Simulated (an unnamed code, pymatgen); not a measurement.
## From a powder pattern to the unit cell

A single-phase powder gives the lines below with neutrons of λ = 1.225 Å (absorption by In left out). Its formula is YIn2Mo. Its calculated density is 7.37 g/cm³.

Simulated with pymatgen: kinematic powder neutron diffraction, constant wavelength, bound coherent scattering lengths of natural elements, Lorentz factor 1/(sin² θ cos θ), nuclear scattering alone; no thermal factor. Listed are lines of intensity 0.1 or more between 0° and 45°, the first 28.

2θ in degrees (relative intensity): 12.799 (1.9), 15.463 (0.1), 17.332 (17), 18.037 (6.1), 20.032 (2.5), 25.116 (100), 25.689 (6.7), 25.761 (2.9), 27.151 (93), 27.220 (47), 29.192 (17), 31.157 (22), 31.218 (19), 31.930 (24), 34.079 (41), 35.077 (24), 36.542 (0.5), 36.700 (5.0), 36.965 (23), 37.018 (18), 37.483 (0.2), 37.775 (1.3), 38.476 (7.5), 39.070 (1.0), 39.715 (10), 43.032 (10), 43.207 (2.2), 43.984 (0.2)

Find the lattice, the cell and the symmetry.

A cell with orthorhombic axes accounts for every line: 1/d² = h²/a² + k²/b² + l²/c². Least squares over the listed lines gives 1/a² = 0.057220, 1/b² = 0.008279 and 1/c² = 0.015129 Å⁻².

| 2θ (°) | 1/d² obs | hkl | 1/d² calc |
| --- | --- | --- | --- |
| 12.799 | 0.03312 | 020 | 0.03312 |
| 15.463 | 0.04824 | 021 | 0.04824 |
| 17.332 | 0.06052 | 002 | 0.06052 |
| 18.037 | 0.06550 | 110 | 0.06550 |
| 20.032 | 0.08063 | 111 | 0.08063 |
| 25.116 | 0.12601 | 112 | 0.12601 |
| 25.689 | 0.13173 | 130 | 0.13173 |
| 25.761 | 0.13246 | 040 | 0.13246 |
| 27.151 | 0.14686 | 131 | 0.14686 |
| 27.220 | 0.14760 | 041 | 0.14759 |
| 29.192 | 0.16928 | 023 | 0.16928 |
| 31.157 | 0.19225 | 132 | 0.19225 |
| 31.218 | 0.19298 | 042 | 0.19298 |
| 31.930 | 0.20166 | 113 | 0.20166 |
| 34.079 | 0.22888 | 200 | 0.22888 |
| 35.077 | 0.24206 | 004 | 0.24206 |
| 36.542 | 0.26200 | 220 | 0.26199 |
| 36.700 | 0.26419 | 150 | 0.26419 |
| 36.965 | 0.26788 | 133 | 0.26789 |
| 37.018 | 0.26863 | 043 | 0.26862 |
| 37.483 | 0.27517 | 024 | 0.27518 |
| 37.775 | 0.27932 | 151 | 0.27932 |
| 38.476 | 0.28939 | 202 | 0.28939 |
| 39.070 | 0.29804 | 060 | 0.29804 |
| 39.715 | 0.30756 | 114 | 0.30756 |
| 43.032 | 0.35855 | 062 | 0.35856 |
| 43.207 | 0.36134 | 240 | 0.36134 |
| 43.984 | 0.37380 | 134 | 0.37379 |

Cell: a = 4.1805 Å, b = 10.9904 Å, c = 8.1301 Å; volume 373.5 Å³. The axes may be named in another order, which changes the symbols below.

All indices obey h+k=2n, so the lattice is C-centred (C). Further conditions: h0l: l=2n (conditions on zones mark glide planes, those on rows screw axes). Absences alone leave Cmc2_1, C2cm and Cmcm; intensities must choose among them.

Z = ρV/(1.6605 M) = 7.37 × 373.5/(1.6605 × 414.48) = 4.00, so Z = 4.

Structure used (YIn₂Mo, Cmcm (no. 63)):

| site | atom | x | y | z |
| --- | --- | --- | --- | --- |
| 8f | In | 1/2 | 0.1359 | 0.5454 |
| 4c | Mo | 1/2 | 0.2876 | 1/4 |
| 4c | Y | 1/2 | 0.4340 | 3/4 |

A made-up structure: cell and coordinates come from a PBE relaxation of a made-up starting structure.

Wall times of the underlying runs (YIn2Mo), all on 4 threads of Arm Neoverse V1, shared host:

| program | run | level | atoms | k-mesh | cutoff | wall time |
| --- | --- | --- | --- | --- | --- | --- |
| pymatgen | neutron powder pattern | – | – | – | – | 1.3 s |
| unnamed code | cell relaxation | PBE | 8 | 7×7×4 | 420 eV | 51 s |

[A formula made up here can match a known compound.]
